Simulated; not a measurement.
## What TiSn (model cell, started as rocksalt type) distorts into

Aim: this structure of TiSn (model cell, started as rocksalt type) is to be tested for unstable modes, and one is followed downhill.

Calculated with an electronic-structure code; DFT PBE, scalar-relativistic, plane waves, PAW.

The structure was built from a prototype and need not be the compound's stable phase.

## 1. The starting structure

It takes space group Fm-3m (No. 225, cubic). Conventional cell: a = 5.601 Å, b = 5.601 Å, c = 5.601 Å, α = 90.00°, β = 90.00°, γ = 90.00°. Nearest to Ti lie 6 Sn at 2.80 Å. Nearest to Sn lie 6 Ti at 2.80 Å. Farther neighbours are not listed.

## 2. Response at finite wavevector

The cell comes from relaxations at this level that are not shown. Stability and thermal properties need the whole zone. Linear response on a 4×4×4 q mesh gives force constants as far as a supercell of that size would.

The input, input.yaml:

```yaml
crystal:
  lattice:
    - [0.0, 2.8005900653, 2.8005900653]
    - [2.8005900653, 0.0, 2.8005900653]
    - [2.8005900653, 2.8005900653, 0.0]
  atoms:
    - { symbol: Ti, position: [0.0, 0.0, 0.0] }
    - { symbol: Sn, position: [0.5, 0.5, 0.5] }
kpoints:
  mp_grid: { grid: [12, 12, 12] }
hamiltonian:
  xc: pbe
scf:
  occupations: { method: methfessel_paxton, width: 0.15 }
output:
  eigenvalues: true
phonons:
  method: dfpt
  qmesh: [4, 4, 4]
  temperatures: { t_max: 1000, t_step: 50 }
  qpath:
    path:
      - [[0.0, 0.0, 0.0], [0.5, 0.0, 0.5], [0.625, 0.25, 0.625]]
      - [[0.375, 0.375, 0.75], [0.0, 0.0, 0.0], [0.5, 0.5, 0.5], [0.5, 0.25, 0.75], [0.5, 0.0, 0.5]]
    npoints: 10
```

Command:

```bash
$ dft run input.yaml --threads 4 --pin off --max-ram 7168MiB --backend cpu --events-out ev --progress --plain --runs-dir out
```

Numbers of over 12 decimals in the logs are rounded to 6 here.

What it wrote:

```text
Engine: dft, aarch64-unknown-linux-gnu
Pseudopotentials: kind: paw
Pseudopotential: Ti, paw, valence charge 12, recommended cutoff 420 eV (normal), Ti.paw
Pseudopotential: Sn, paw, valence charge 14, recommended cutoff 420 eV (normal), Sn.paw
Functional definition: PBE
  parameter kappa = 0.804
  parameter beta = 0.066725
  exchange = pbe_x(kappa = kappa, mu = beta*pi^2/3)
  correlation = pbe_c(beta = beta)
Crystal: 2 atoms, lattice volume = 43.932 Å³
Basis set: ecut = 420 eV, 869 PW (Γ), exchange–correlation on 54×54×54 points (8 copies of the dense FFT grid, shifted against one another)
Bands: 17, of which v1, the nominal top of the filled ones, is band 13 counted from 1 (12 counted from 0)
Symmetry: 48 space group operations
k-points: 72 of 1728
Non-local potential: Ti, projectors of the file, l = 0: 3, l = 1: 2, l = 2: 3, l = 3: 1
Non-local potential: Sn, projectors of the file, l = 0: 2, l = 1: 2, l = 2: 2, l = 3: 2
PAW form: soft (Blöchl's): semilocal exchange-correlation on the pseudo side does not see the compensation charge
PAW one-centre angular grid: Ti, 590 points (default); XC on 64 Gauss nodes
PAW one-centre angular grid: Sn, 590 points (default); XC on 64 Gauss nodes
Initial density: superposition of atomic densities (neutral atoms: chi_scale 0, normalization atom), corrected by the library's trained network
Initial wavefunctions: pseudopotential atomic-orbital guess
Functional: x = pbe(κ = 0.804, μ = 0.219515), c = pbe(β = 0.066725)
SCF iter   1: F=—  HF=-8524.008898 eV  |F-HF|=—  |Δ(HF+E_count)|=         —  Δρ=7.08e-3  dr2=3.09e-2  ethr=1.77e-3  ⟨swp⟩=5.0  Hψ=5958  notcnv=0
preconditioner: auto → Kerker (q_TF=auto, 2.500 Å⁻¹)  [metal: Δε(μ)=0.012 eV  Ē_g=14.667 eV  σ=0.150 eV  W_gap=0.07  n_scr=14 (ndim 8)  ℏωp=23.8 eV  f_vac=0.000  D(μ)=0.81/eV (n_scr^D=0)]
SCF iter   2: F=—  HF=-8524.005561 eV  |F-HF|=—  |Δ(HF+E_count)|=   3.34e-3  S|Δr|=    0.00e0  Δρ=3.69e-3  dr2=8.24e-3  ethr=1.19e-4  ⟨swp⟩=1.2  Hψ=1816  notcnv=0
SCF iter   3: F=—  HF=-8524.004537 eV  |F-HF|=—  |Δ(HF+E_count)|=   1.02e-3  S|Δr|=    0.00e0  Δρ=5.68e-4  dr2=1.93e-4  ethr=3.17e-5  ⟨swp⟩=2.0  Hψ=1389  notcnv=0
SCF iter   4: F=—  HF=-8524.004522 eV  |F-HF|=—  |Δ(HF+E_count)|=   1.55e-5  S|Δr|=    0.00e0  Δρ=1.09e-4  dr2=4.98e-6  ethr=7.40e-7  ⟨swp⟩=2.1  Hψ=1550  notcnv=0
SCF iter   5: F=—  HF=-8524.004519 eV  |F-HF|=—  |Δ(HF+E_count)|=   2.07e-6  S|Δr|=    0.00e0  Δρ=3.06e-5  dr2=6.83e-7  ethr=1.91e-8  ⟨swp⟩=2.0  Hψ=1853  notcnv=0
SCF iter   6: F=—  HF=-8524.004520 eV  |F-HF|=—  |Δ(HF+E_count)|=   7.16e-7  S|Δr|=    0.00e0  Δρ=1.22e-5  dr2=5.32e-8  ethr=2.63e-9  ⟨swp⟩=2.0  Hψ=1855  notcnv=0
SCF iter   7: F=—  HF=-8524.004520 eV  |F-HF|=—  |Δ(HF+E_count)|=  4.97e-10  S|Δr|=    0.00e0  Δρ=2.59e-6  dr2=4.38e-9  ethr=2.05e-10  ⟨swp⟩=2.0  Hψ=1469  notcnv=0
SCF iter   8: F=—  HF=-8524.004520 eV  |F-HF|=—  |Δ(HF+E_count)|=  1.22e-10  S|Δr|=    0.00e0  Δρ=5.68e-7  dr2=2.04e-10  ethr=1.69e-11  ⟨swp⟩=2.0  Hψ=1375  notcnv=0
SCF iter   9: F=-8524.004520 eV  HF=-8524.004520 eV  |F-HF|=5.46e-12  |Δ(HF+E_count)|=  3.82e-11  S|Δr|=    0.00e0  Δρ=1.15e-7  dr2=4.99e-12  ethr=1.00e-12  ⟨swp⟩=4.7  Hψ=5165  notcnv=0
SCF 1 converged in 9 iterations: F = -8524.004520 eV  dr2 = 4.99e-12
  greatest PAW one-centre occupation: 0.999 electrons in one spin orbital (limit 2), on the Ti atom at site 0 (counted from 0), in its partial waves of l = 0
Initial density: read from a saved state, or passed on in memory by an earlier SCF of this step, an earlier step, the calling program or the single point that the run made first
iter 1 solved again at ethr=1.54e-8 eV; its pass at ethr=3.10e-3 eV (dr2=4.00e-6 eV) is discarded
SCF iter   1: F=—  HF=-8524.004519 eV  |F-HF|=—  |Δ(HF+E_count)|=         —  Δρ=1.52e-7  dr2=1.02e-11  ethr=1.54e-8  ⟨swp⟩=3.8  Hψ=9061  notcnv=0
eigensolver tolerance schedule: the retry pair's looser diagonalisation over-reported the residual by 392810.57 of it (diagonalisation noise at an unbounded share of the residual, at the tolerance the schedule requests for it); recorded, not acted on — ethr = c·dr2/N_el stays at c = 1.0e-1
preconditioner: auto → Kerker (q_TF=auto, 2.500 Å⁻¹)  [metal: Δε(μ)=0.034 eV  Ē_g=14.556 eV  σ=0.150 eV  W_gap=0.19  n_scr=14 (ndim 8)  ℏωp=23.8 eV  f_vac=0.000  D(μ)=0.79/eV (n_scr^D=0)]
SCF iter   2: F=—  HF=-8524.004520 eV  |F-HF|=—  |Δ(HF+E_count)|=   7.99e-7  S|Δr|=    0.00e0  Δρ=1.31e-7  dr2=6.66e-12  ethr=1.00e-12  ⟨swp⟩=2.6  Hψ=5120  notcnv=0
SCF iter   3: F=-8524.004520 eV  HF=-8524.004520 eV  |F-HF|=0.00e0  |Δ(HF+E_count)|=  5.46e-12  S|Δr|=    0.00e0  Δρ=9.68e-8  dr2=3.68e-12  ethr=1.00e-12  ⟨swp⟩=1.0  Hψ=2736  notcnv=0
SCF 2 converged in 3 iterations: F = -8524.004520 eV  dr2 = 3.68e-12
phonons: the bands overlap, so this run is a metal and interpolates without the dipole-dipole term. If the crystal is really an insulator or semiconductor, its LO-TO splitting is missing
NSCF: frozen V_eff on 72 k-points
NSCF: frozen V_eff on 163 k-points
DFPT response loops at q = (0, 0, 0) (fractional): preconditioner auto → Kerker (q_TF=auto, 2.500 Å⁻¹) (partly filled bands, converged f_vac=0.000); β = 1.00, the filter's whole step (`scf.mixing.beta` (0.50) is not read by the response loops under this deck's `scf.mixing.preconditioner`; to damp them name `kerker` or `kerker_dos`, under which they read `scf.mixing.beta`, and type it under 1.00, their step now; both keys bind the ground state too); Broyden in place of MSR1
NSCF: frozen V_eff on 1872 k-points
DFPT response loops at q = (0, 0, 0.25) (fractional): mixed as the last ones told, above
NSCF: frozen V_eff on 952 k-points
DFPT response loops at q = (0, 0, -0.5) (fractional): mixed as the last ones told, above
NSCF: frozen V_eff on 1020 k-points
DFPT response loops at q = (0, 0.25, 0.25) (fractional): mixed as the last ones told, above
NSCF: frozen V_eff on 3456 k-points
DFPT response loops at q = (0, 0.25, -0.5) (fractional): mixed as the last ones told, above
NSCF: frozen V_eff on 1872 k-points
DFPT response loops at q = (0, 0.25, -0.25) (fractional): mixed as the last ones told, above
NSCF: frozen V_eff on 560 k-points
DFPT response loops at q = (0, -0.5, -0.5) (fractional): mixed as the last ones told, above
NSCF: frozen V_eff on 1020 k-points
DFPT response loops at q = (0.25, -0.5, -0.25) (fractional): mixed as the last ones told, above
SCF converged after 9 iterations
Stability not checked: this state was not tested for a lower state beside it, because cold or Methfessel-Paxton smearing, or corrected tetrahedra, fill the levels in a way that the test cannot read (fill_not_monotonic; see scf.lower_state_search)
Free energy (F): -8524.004520 eV
Harris-Foulkes:  -8524.004520 eV  (|F-HF|=5.46e-12)
Internal energy: -8524.005485 eV  (E = F + TS)
E sigma→0 (E₀):  -8524.004761 eV
Entropy (-TS):   0.000965 eV (0.482 meV/atom)
Fermi energy:    11.864670 eV
--- Per-component energies (eV) ---
  E_band       = -242.344478
  E_kinetic    = 459.968141
  E_local      = -1710.189696  (includes V_loc(G=0)·N_el)
  E_nonlocal   = -22.471320
  E_hartree    = 888.801841
  E_xc         = -479.812862
  E_vxc        = -217.944053  (∫ρ·V_xc dr)
  E_paw        = -5185.879777  (= ΣΔE_a)
  E_vpaw       = -529.311342  (= ΣTr[D̂ρ^β])
  E_aug_tail   = 0.000113  (compensation charges beyond the density's cutoff)
  E_ewald      = -2474.421926
  E_smearing   = 0.000965  (= −TS)
  E_closure    = 0.000000  (closes the sum)
  Σ components = -8524.004520   (vs F -8524.004520, Δ=0.00e0)
--- Band table (eV; the first three rows and the last of 72) ---
  k-point 0: bands = [... 9 lower, 2.1748, 11.9576, 11.9576, 11.9576, 12.2997, 12.2997, 15.1870, 15.1870]
  k-point 1: bands = [... 9 lower, 2.2773, 11.7727, 11.9228, 11.9228, 12.1732, 12.1732, 14.7530, 15.4408]
  k-point 2: bands = [... 9 lower, 2.5809, 11.1497, 11.5643, 11.5643, 12.2117, 12.2117, 14.0228, 16.0191]
  k-point 71: bands = [... 9 lower, 5.2204, 9.2437, 9.2437, 9.9389, 13.1094, 13.1094, 13.1492, 13.3648]
--- Phonons (Γ-DFPT): 2 representative perturbations + reference (Σ response iterations 6) ---
  ASR residual: 3.163e-5 → 0.000e0 eV/Å²; symmetrization residual: 3.976e-6 eV/Å²
  ASR residual per site (eV/Å²): 3.16e-5 1.23e-6
  Γ frequencies (cm⁻¹): 0.00 0.00 0.00 241.40 241.40 241.40
--- Phonons (arbitrary-q DFPT): 8 irreducible q on the 4×4×4 mesh ---
  q = [0.0000, 0.0000, 0.0000] (star 1, of the zone-centre solve; hermiticity 1.09e-6, symmetrization 1.99e-12): -0.00 0.00 0.00 241.40 241.40 241.40
  q = [0.0000, 0.0000, 0.2500] (star 8, 2 solved perturbations on 936 of 1728 k-point pairs; hermiticity 1.17e-6, symmetrization 1.96e-12): 77.50 77.50 96.47 218.00 218.00 228.07
  q = [0.0000, 0.0000, -0.5000] (star 4, 2 solved perturbations on 476 of 1728 k-point pairs; hermiticity 9.89e-14, symmetrization 5.62e-13): 135.54 135.54 149.96 180.50 180.50 223.29
  q = [0.0000, 0.2500, 0.2500] (star 6, 4 solved perturbations in 1608 linear systems a pass and spin channel, the states on 510 of 1728 k-point pairs; hermiticity 2.69e-6, symmetrization 2.88e-13): 32.78 32.78 135.41 194.19 233.00 233.00
  q = [0.0000, 0.2500, -0.5000] (star 24, 4 solved perturbations in 5328 linear systems a pass and spin channel, the states on 1728 of 1728 k-point pairs; hermiticity 1.58e-6, symmetrization 4.12e-13): 98.05 99.03 99.24 210.35 216.13 229.52
  q = [0.0000, 0.2500, -0.2500] (star 12, 4 solved perturbations in 2892 linear systems a pass and spin channel, the states on 936 of 1728 k-point pairs; hermiticity 9.63e-7, symmetrization 2.12e-12): 35.02 132.78 146.08 187.25 207.98 233.26
  q = [0.0000, -0.5000, -0.5000] (star 3, 4 solved perturbations in 886 linear systems a pass and spin channel, the states on 280 of 1728 k-point pairs; hermiticity 9.32e-7, symmetrization 5.24e-13): -11.35 53.88 53.88 222.76 222.76 228.99
  q = [0.2500, -0.5000, -0.2500] (star 6, 4 solved perturbations in 1544 linear systems a pass and spin channel, the states on 510 of 1728 k-point pairs; hermiticity 2.74e-8, symmetrization 7.80e-12): 46.09 46.09 142.69 198.95 227.96 227.96
  sum rule: each row above includes the acoustic sum rule's correction from the zone centre's row sums; it moved no ω² by more than (0.42 cm⁻¹)²
  mesh force constants: q→R imaginary residual 5.97e-18; ASR residual 3.163e-5 → 0.000e0 eV/Å²; symmetrization residual 3.553e-15 eV/Å²
  interpolated dispersion: 62 rows × 6 modes
  density of states and harmonic sums: on the 20×20×20 q-mesh, interpolated from the force constants of a 4×4×4 supercell (no non-analytic term)
  largest difference from the sums on the solved wave vectors: F 2.31e-2 eV, S 3.12e-5 and C_V 8.01e-6 eV/K
  zero-point energy: 0.057417 eV/cell   skipped modes (ω ≤ 0): 4, of them read as no rigid motion or as one in doubt: 1 (3.750e-4 modes/cell left out, lowest -11.35 cm⁻¹)   left out of the sums: 1.25e-4 of the cell's modes: C_V's classical limit lies that fraction below 3 k_B per atom; for a crystal, a wire or a layer, F and S can be off by more, and a phonons.interpolated_qmesh denser along its periods is the remedy for the sampling
```

Run time: 5.8 min. Hardware: 4 threads of Arm Neoverse V2, shared host; peak memory 3.2 GiB; 23 min of CPU time.

This step gave:

| Item | Value |
| --- | --- |
| volume per atom | 21.97 Å³ |
| gap on the k-mesh | 0 eV |
| sum-rule residual before enforcement | 3.16e-5 eV/Å² |
| lowest frequency on the path | -11.35 cm⁻¹ |
| point group | m-3m |
| highest frequency on the path or at a solved wavevector | 241.4 cm⁻¹ |
| highest optical mode at the zone centre (no LO-TO term) | 241.4 cm⁻¹ |
| lowest optical zone-centre mode | 241.4 cm⁻¹ |
| lowest mode on the q mesh (acoustic modes at Γ apart) | -11.35 cm⁻¹ |

Frequencies (cm⁻¹) solved at each irreducible wavevector; negative means imaginary. Frequencies by wavevector, by row:

| q in reciprocal lattice units | star | mode 1 | mode 2 | mode 3 | mode 4 | mode 5 | mode 6 |
| --- | --- | --- | --- | --- | --- | --- | --- |
| 0 0 0 | 1 | 0 | 0 | 0 | 241.4 | 241.4 | 241.4 |
| 0 0 0.25 | 8 | 77.5 | 77.5 | 96.5 | 218 | 218 | 228.1 |
| 0 0 -0.5 | 4 | 135.5 | 135.5 | 150 | 180.5 | 180.5 | 223.3 |
| 0 0.25 0.25 | 6 | 32.8 | 32.8 | 135.4 | 194.2 | 233 | 233 |
| 0 0.25 -0.5 | 24 | 98 | 99 | 99.2 | 210.3 | 216.1 | 229.5 |
| 0 0.25 -0.25 | 12 | 35 | 132.8 | 146.1 | 187.2 | 208 | 233.3 |
| 0 -0.5 -0.5 | 3 | -11.3 | 53.9 | 53.9 | 222.8 | 222.8 | 229 |
| 0.25 -0.5 -0.25 | 6 | 46.1 | 46.1 | 142.7 | 198.9 | 228 | 228 |

Interpolated from a 4×4×4 q mesh. Phonon branches along the path, in cm⁻¹:

| point | branch 1 | branch 2 | branch 3 | branch 4 | branch 5 | branch 6 |
| --- | --- | --- | --- | --- | --- | --- |
| Γ | 0 | 0 | 0 | 241 | 241 | 241 |
| halfway | 33 | 33 | 135 | 194 | 233 | 233 |
| X | -11 | 54 | 54 | 223 | 223 | 229 |
| halfway | 21 | 70 | 71 | 218 | 225 | 229 |
| U | 38 | 102 | 103 | 206 | 226 | 230 |
| jump to K | 38 | 102 | 103 | 206 | 226 | 230 |
| halfway | 27 | 108 | 128 | 203 | 211 | 233 |
| Γ | 0 | 0 | 0 | 241 | 241 | 241 |
| halfway | 78 | 78 | 96 | 218 | 218 | 228 |
| L | 136 | 136 | 150 | 180 | 180 | 223 |
| halfway | 99 | 100 | 140 | 194 | 217 | 227 |
| W | 46 | 46 | 143 | 199 | 228 | 228 |
| halfway | 30 | 53 | 102 | 215 | 226 | 229 |
| X | -11 | 54 | 54 | 223 | 223 | 229 |

The phonon branches as a text plot (rows in cm⁻¹):

```
    236 |********          *****************
    226 |        ***********      **       **********************
    215 |   *     **   **   *   **          *        **      **
    205 |    **  *       **  ****            **     *      **
    194 |      **          *   *               *   * ******
    183 |                   ***                 *****
    173 |
    162 |
    152 |                                       **
    141 |                   ****               *  **********
    131 |      **           *** *             * ****
    120 |    **            *   *               *    *       *
    110 |        *              **           **      *       *
     99 |                **                 *         *
     89 |   *                    *           *         *      *
     78 |         **    *         **       **           *
     68 |  *           *          **                    *      *
     57 |           ***             *     **                 ****
     47 |        ***       *        *     *              ****
     36 | *    **   *    ** ****         *                  **
     26 |    **        **       **   *                        *
     15 |  **                     ***   *
      4 |**                          ***                       *
     -6 |            **                                         *
         Γ           X  U|K            Γ         L        W     X
```

Symmetry leaves 8 wavevectors to solve. The lowest mode among them, the acoustic zeros apart, lies at q = (0, -0.5, -0.5) and is imaginary, 11.3i cm⁻¹, so the energy falls along it.

## 3. The mode frozen in, largest atomic shift 0 Å

The mode followed lies at q = (0, -0.5, -0.5) with frequency 11.3i cm⁻¹, the softest among the wavevectors solved. At small amplitude the distorted cell has space group no. 129 by a symmetry search on the positions. The undistorted cell that holds it gives the zero of energy on the same k mesh.

System of this step: TiSn (model cell, started as rocksalt type). It takes space group Fm-3m (No. 225, cubic). Conventional cell: a = 5.601 Å, b = 5.601 Å, c = 5.601 Å, α = 90.00°, β = 90.00°, γ = 90.00°. Nearest to Ti lie 6 Sn at 2.80 Å. Nearest to Sn lie 6 Ti at 2.80 Å. Farther neighbours are not listed.

The input, input.yaml:

```yaml
crystal:
  lattice:
    - [0.0, -2.8005900653, -2.8005900653]
    - [0.0, 2.8005900653, -2.8005900653]
    - [5.6011801306, 0.0, 0.0]
  atoms:
    - { symbol: Ti, position: [0.5, 0.5, 0.5] }
    - { symbol: Ti, position: [0.0, 0.0, 0.0] }
    - { symbol: Sn, position: [0.5, 0.5, 0.0] }
    - { symbol: Sn, position: [0.0, 0.0, 0.5] }
kpoints:
  mp_grid: { grid: [10, 10, 8] }
hamiltonian:
  xc: pbe
scf:
  occupations: { method: methfessel_paxton, width: 0.15 }
output:
  forces: true
  stress: true
  eigenvalues: true
```

What it wrote:

```text
[...]
Crystal: 4 atoms, lattice volume = 87.864 Å³
Basis set: ecut = 420 eV, 1715 PW (Γ), exchange–correlation on 54×54×80 points (8 copies of the dense FFT grid, shifted against one another)
Bands: 32, of which v1, the nominal top of the filled ones, is band 26 counted from 1 (25 counted from 0)
Symmetry: 32 space group operations
[...]
k-points: 105 of 800
[...]
k-point 0: bands = [... 22 lower, 11.9575, 11.9576, 11.9576, 12.0369, 12.0369, 12.2997, 12.3001, 12.7063, ... 2 higher]
  k-point 1: bands = [... 22 lower, 11.9075, 11.9210, 11.9210, 11.9581, 11.9581, 12.0263, 12.3141, 12.6896, ... 2 higher]
  k-point 2: bands = [... 22 lower, 11.3727, 11.7700, 11.8182, 11.8182, 11.8333, 11.8333, 12.3553, 12.6424, ... 2 higher]
  k-point 104: bands = [... 22 lower, 9.2435, 9.2435, 9.9390, 9.9390, 13.1094, 13.1094, 13.1094, 13.1094, ... 2 higher]
[key lines of the parts left out:]
SCF converged after 7 iterations
Free energy (F): -17048.010748 eV
Fermi energy:    11.876788 eV
P = ⅓ Tr σ = -0.0094 GPa (-0.094 kbar)
```

Elapsed: 4 s, on 4 threads; peak memory 0.53 GiB.

This step gave:

```
pressure                         : -0.009383 GPa
energy from the undistorted cell : 0 meV/atom
```

The run ends at a pressure of -0.01 GPa.

## 4. The mode frozen in, largest atomic shift 0.6 Å

The atoms are moved along the unstable eigenvector, the largest shift by 0.6 Å, with the cell fixed.

input.yaml, the sections that differ from step 3:

```yaml
crystal:
  lattice:
    - [0.0, -2.8005900653, -2.8005900653]
    - [0.0, 2.8005900653, -2.8005900653]
    - [5.6011801306, 0.0, 0.0]
  atoms:
    - { symbol: Ti, position: [0.5, 0.5, 0.3928797171] }
    - { symbol: Ti, position: [0.0, 0.0, 0.1071202829] }
    - { symbol: Sn, position: [0.5, 0.5, -0.0988223737] }
    - { symbol: Sn, position: [0.0, 0.0, 0.5988223737] }
# kpoints, hamiltonian, scf, output: as in step 3
```

What it wrote:

```text
[...]
Crystal: 4 atoms, lattice volume = 87.864 Å³
Basis set: ecut = 420 eV, 1715 PW (Γ), exchange–correlation on 54×54×80 points (8 copies of the dense FFT grid, shifted against one another)
Bands: 32, of which v1, the nominal top of the filled ones, is band 26 counted from 1 (25 counted from 0)
Symmetry: 16 space group operations
[...]
k-points: 105 of 800
[...]
k-point 0: bands = [... 22 lower, 11.2546, 11.2546, 12.1822, 12.2554, 12.5008, 12.5008, 12.6550, 12.6550, ... 2 higher]
  k-point 1: bands = [... 22 lower, 11.1331, 11.1331, 12.1838, 12.2031, 12.4304, 12.4304, 12.7605, 12.9426, ... 2 higher]
  k-point 2: bands = [... 22 lower, 10.9140, 10.9140, 11.9901, 12.1876, 12.3701, 12.3701, 12.6711, 13.3782, ... 2 higher]
  k-point 104: bands = [... 22 lower, 9.4251, 9.4251, 10.7191, 10.7191, 12.0505, 12.0505, 13.0197, 13.0197, ... 2 higher]
[key lines of the parts left out:]
SCF converged after 7 iterations
Free energy (F): -17048.341597 eV
Fermi energy:    11.808594 eV
P = ⅓ Tr σ = -4.2009 GPa (-42.009 kbar)
```

Elapsed: 4.1 s, on 4 threads; peak memory 0.53 GiB; 16 s of CPU time.

This step gave:

```
pressure                         : -4.201 GPa
energy from the undistorted cell : -82.63 meV/atom
```

The energy, extrapolated to zero smearing, is -82.63 meV/atom against the undistorted cell.

The run ends at a pressure of -4.20 GPa, with forces up to 0.67 eV/Å.

## 5. Energy along the mode, all amplitudes (two of the runs are shown above)

An imaginary frequency means negative curvature, so the energy should fall and then rise again as anharmonic terms take over.

This step gave:

```yaml
depth_at_the_lowest_point_sampled: 82.63 meV/atom
largest_atomic_shift_at_that_point: 0.6 Å
```

The energy from the parent by largest atomic shift:

| largest atomic shift (Å) | energy from the parent (meV/atom) |
| --- | --- |
| 0.000 | 0 |
| 0.040 | -0.015 |
| 0.080 | -0.019 |
| 0.140 | -0.003 |
| 0.220 | -1.61 |
| 0.320 | -8.50 |
| 0.450 | -36.2 |
| 0.600 | -82.6 |

Displacement at unit largest shift by atom:

| atom | x (Å) | y (Å) | z (Å) | size |
| --- | --- | --- | --- | --- |
| Ti1 | -1.00 | 0.00 | 0.00 | 1.00 |
| Ti2 | 1.00 | 0.00 | 0.00 | 1.00 |
| Sn3 | -0.92 | 0.00 | 0.00 | 0.92 |
| Sn4 | 0.92 | 0.00 | 0.00 | 0.92 |

The lowest of the steps tried is the last one, at 0.6 Å, 82.6 meV/atom below the parent; the bottom of the well need not coincide with a step.

[end of part 1 of 2]

[Logs are printed without paths, hosts, clocks, repeated set-up lines and the standing remarks that a program may print on its own settings, such as how far it seeks lower states.]

[Hosts, paths, dates, database ids (printed as entryN), source tags and the programs' standing remarks are cut or masked in the printed files.]
